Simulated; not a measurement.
# LaSiSn in the AlB2 type: lattice stability ahead of a resistivity run, part 3 of 3

Question: is the lattice of LaSiSn in the AlB2 type stable, and if so, what are its coupling constant and resistivity?

DFT PBE, scalar-relativistic, plane waves, PAW; PAW set soft_1.

So far, lowest on path (cm⁻¹): step 5 (phonons: q 2×2×2, k 4×4×4) -61.3; step 6 (k-mesh 6×6×6, q mesh 3×3×2) -60.3. The relaxed cell has a = 4.643, c = 4.233 Å (conventional setting).

The structure was built from a prototype and need not be the compound's stable phase.

### 7. Phonons by linear response: Fermi–Dirac smearing of 0.3 eV

The phonons are repeated on the same meshes with a wide Fermi–Dirac smearing, to see whether the soft mode comes from sharp features of the Fermi surface.

input.yaml

```yaml
crystal:
  lattice:
    - [4.6434572299, -2.9657e-06, 0.0]
    - [-2.3217260466, 4.0213534053, 0.0]
    - [0.0, 0.0, 4.233129964]
  atoms:
    - { symbol: La, position: [0.0, 0.0, 0.0] }
    - { symbol: Si, position: [0.3333333333, 0.6666666667, 0.5] }
    - { symbol: Sn, position: [0.6666666667, 0.3333333333, 0.5] }
kpoints:
  mp_grid: { grid: [6, 6, 6] }
hamiltonian:
  xc: pbe
  pseudopotentials: { kind: paw, paw: { folder: soft_1 } }
scf:
  occupations: { method: fermi_dirac, width: 0.3 }
output:
  eigenvalues: true
phonons:
  method: dfpt
  qmesh: [3, 3, 2]
  temperatures: { t_max: 1000, t_step: 50 }
  qpath:
    path:
      - [[0.0, 0.0, 0.0], [0.5, 0.0, 0.0], [0.33333333, 0.33333333, 0.0], [0.0, 0.0, 0.0], [0.0, 0.0, 0.5], [0.5, 0.0, 0.5], [0.33333333, 0.33333333, 0.5], [0.0, 0.0, 0.5]]
      - [[0.5, 0.0, 0.5], [0.5, 0.0, 0.0]]
      - [[0.33333333, 0.33333333, 0.5], [0.33333333, 0.33333333, 0.0]]
    npoints: 10
```

Started as:

```console
$ dft run input.yaml --threads 4 --pin off --max-ram 12288MiB --backend cpu --events-out ev --progress --plain --runs-dir out
```

Numbers of over 12 decimals in the logs are rounded to 6 here.

The log of the run:

```text
band count auto-derived: 21 (N_el = 29.0; filled up to band 15; 19 by the electrons, moments and atoms)
[...]
Crystal: 3 atoms, lattice volume = 79.045 Å³
Basis set: ecut = 420 eV, 1545 PW (Γ), exchange–correlation on 64×64×60 points (8 copies of the dense FFT grid, shifted against one another)
Bands: 21, of which v1, the nominal top of the filled ones, is band 15 counted from 1 (14 counted from 0)
Symmetry: 12 space group operations
k-points: 28 of 216 (time reversal used)
[...]
SCF iter   1: F=—  HF=-12912.944374 eV  |F-HF|=—  |Δ(HF+E_count)|=         —  Δρ=4.36e-2  dr2=3.71e0  ethr=3.10e-3  ⟨swp⟩=6.0  Hψ=6468  notcnv=0
[...]
SCF iter  11: F=-12912.092939 eV  HF=-12912.092939 eV  |F-HF|=3.64e-12  |Δ(HF+E_count)|=  2.00e-11  Δρ=5.94e-8  dr2=4.94e-12  ethr=1.00e-12  ⟨swp⟩=6.1  Hψ=3331  notcnv=0
SCF 1 converged in 11 iterations: F = -12912.092939 eV  dr2 = 4.94e-12
[...]
SCF converged after 11 iterations
Free energy (F): -12912.092939 eV
[...]
Internal energy: -12911.499210 eV  (E = F + TS)
E sigma→0 (E₀):  -12911.796075 eV
Entropy (-TS):   -0.593729 eV (-197.910 meV/atom)
Fermi energy:    10.746148 eV
[...]
--- Band table (eV; the first three rows and the last of 28) ---
  k-point 0: bands = [... 11 lower, 7.9672, 7.9974, 9.6753, 10.0773, 11.7132, 11.7132, 12.6514, 12.6514, ... 8 higher]
  k-point 1: bands = [... 11 lower, 8.1246, 8.1246, 8.4063, 11.0551, 11.0644, 11.0644, 12.5533, 12.5533, ... 8 higher]
  k-point 2: bands = [... 11 lower, 8.5169, 8.5169, 8.5482, 10.2602, 10.2602, 11.9909, 12.0562, 12.0562, ... 8 higher]
  k-point 27: bands = [... 11 lower, 7.3561, 8.7237, 8.7528, 11.8595, 11.9712, 12.2939, 12.6151, 12.8097, ... 8 higher]
[...]
ASR residual: 3.699e-4 → 0.000e0 eV/Å²; symmetrization residual: 6.254e-6 eV/Å²
  ASR residual per site (eV/Å²): 3.70e-4 2.97e-5 5.40e-5
  Γ frequencies (cm⁻¹): 0.00 0.00 0.00 19.12 104.44 104.44 145.25 246.02 246.02
--- Phonons (arbitrary-q DFPT): 6 irreducible q on the 3×3×2 mesh ---
[...]
interpolated dispersion: 93 rows × 9 modes
[...]
```

The job ended after 4.7 min (4 threads of Arm Neoverse V1, shared host; peak memory 1.1 GiB; 17 min of CPU time).

Numbers from this step:

```yaml
zero_point_energy: 0.06603 eV/cell
share_of_imaginary_modes_in_the_plain_interpolation_between_solved_wavevectors: 0.0034
highest_frequency_solved_or_plainly_interpolated: 246.0 cm⁻¹
```

Solved on the 3×3×2 mesh alone; all other wavevectors are interpolated. The phonon branches at the labelled points (cm⁻¹):

```csv
point,branch 1,branch 2,branch 3,branch 4,branch 5,branch 6,branch 7,branch 8,branch 9
Γ,0,0,0,19,104,104,145,246,246
halfway,-10,38,56,61,99,109,134,239,239
M,30,51,82,91,96,108,119,233,234
halfway,25,62,75,82,93,106,131,230,240
K,17,67,74,81,91,101,138,229,243
halfway,-12,47,60,66,94,114,130,236,240
Γ,0,0,0,19,104,104,145,246,246
halfway,42,42,55,77,98,98,142,242,242
A,72,72,80,81,81,109,136,238,238
halfway,57,66,78,79,98,122,136,236,239
L,48,57,79,91,110,138,138,228,239
halfway,38,44,79,106,113,135,138,228,239
H,20,39,79,115,119,129,138,229,238
halfway,54,56,78,88,102,124,136,235,239
A,72,72,80,81,81,109,136,238,238
jump to L,48,57,79,91,110,138,138,228,239
halfway,43,53,86,88,101,122,130,231,236
M,30,51,82,91,96,108,119,233,234
jump to H,20,39,79,115,119,129,138,229,238
halfway,17,52,72,104,110,117,135,229,241
K,17,67,74,81,91,101,138,229,243
```

The phonon branches as a text plot (rows in cm⁻¹):

```
    241 |*****  ****************************************   ******
    230 |     *********               ***********    ************
    219 |
    208 |
    197 |
    186 |
    175 |
    165 |
    154 |
    143 |***       *     *******        ******                 **
    132 |   *    ** ** **       ******** ***************   ****
    121 |    ****     *             **     ***  **     ***** *
    110 | **** ***   * ***       ***  **********  ****  *******
     99 |***** ** ***  **********   **   *    ***     *****  ****
     89 |     *********        **  *  ***       ***  ******    **
     78 |    *********        * **********************  *****
     67 |        *******       *******           ****        ****
     56 |  **  **     ***    **     ******      *    ******  **
     45 |  * **        **     **       ***** ***     ***   **
     34 |  **  *        **  **            * * *         ***
     23 |**   * ***      *****             ***             **
     13 |**  *     ***    * *                                ****
      2 |                  *
     -9 |****         *****
         Γ     M   K       Γ     A      L   H      A|L   M|H    K
```

Lowest modes at the softest wavevector of the mesh. The modes at q = (0.000, 0.333, 0.000) (shares of kinetic energy by element, %):

| mode | frequency (cm⁻¹) | La % | Si % | Sn % |
| --- | --- | --- | --- | --- |
| 1 | 14.5 | 41 | 10 | 49 |
| 2 | 45.1 | 22 | 19 | 59 |
| 3 | 72.0 | 31 | 50 | 20 |
| 4 | 73.8 | 84 | 1 | 15 |
| 5 | 95.3 | 59 | 11 | 30 |
| 6 | 112.6 | 16 | 10 | 74 |

Displacements in mode 1 (14.5 cm⁻¹), the largest set to 1, in the home cell (x, y, z of the real part, then of the imaginary part):
```
La1  0.82  0.00  0.00 -0.17  0.00  0.00
Si2  0.94  0.00  0.00  0.14  0.00  0.00
Sn3  1.00  0.00  0.00  0.01  0.00  0.00
```

Displacements in mode 6 (112.6 cm⁻¹), the largest set to 1, in the home cell (x, y, z of the real part, then of the imaginary part):
```
La1  0.00 -0.20  0.00  0.00  0.38  0.00
Si2  0.00 -0.34  0.00  0.00  0.66  0.00
Sn3  0.00  0.95  0.00  0.00  0.31  0.00
```

Among the solved wavevectors the lowest mode, translations apart, is 14.5 cm⁻¹, so these are real on this k mesh.

### 8. Results

| Quantity | Value |
| --- | --- |
| phonon run of the rows without a label of their own | PBE, q 3×3×2, k 6×6×6 |
| softest mode on the q mesh | -60.3 cm⁻¹ at q = (0.333, 0.333, 0) |
| highest frequency, solved or plainly interpolated | 245 cm⁻¹ |

The lattice is dynamically unstable at this level: a mode at q = (0.333, 0.333, 0) is imaginary, 60.3i cm⁻¹, so no harmonic coupling constant or resistivity is defined for this structure. These meshes are coarse, and single modes of a metal can move by tens of cm⁻¹ with the k mesh. The phonon runs are not spin-polarised. The structure was built by hand as an ordered model, and its stability against other phases was not tested.

[Logs are printed without paths, hosts, clocks, repeated set-up lines and the standing remarks that a program may print on its own settings, such as how far it seeks lower states.]

[Hosts, paths, dates, database ids (printed as entryN), source tags and the programs' standing remarks are cut or masked in the printed files.]
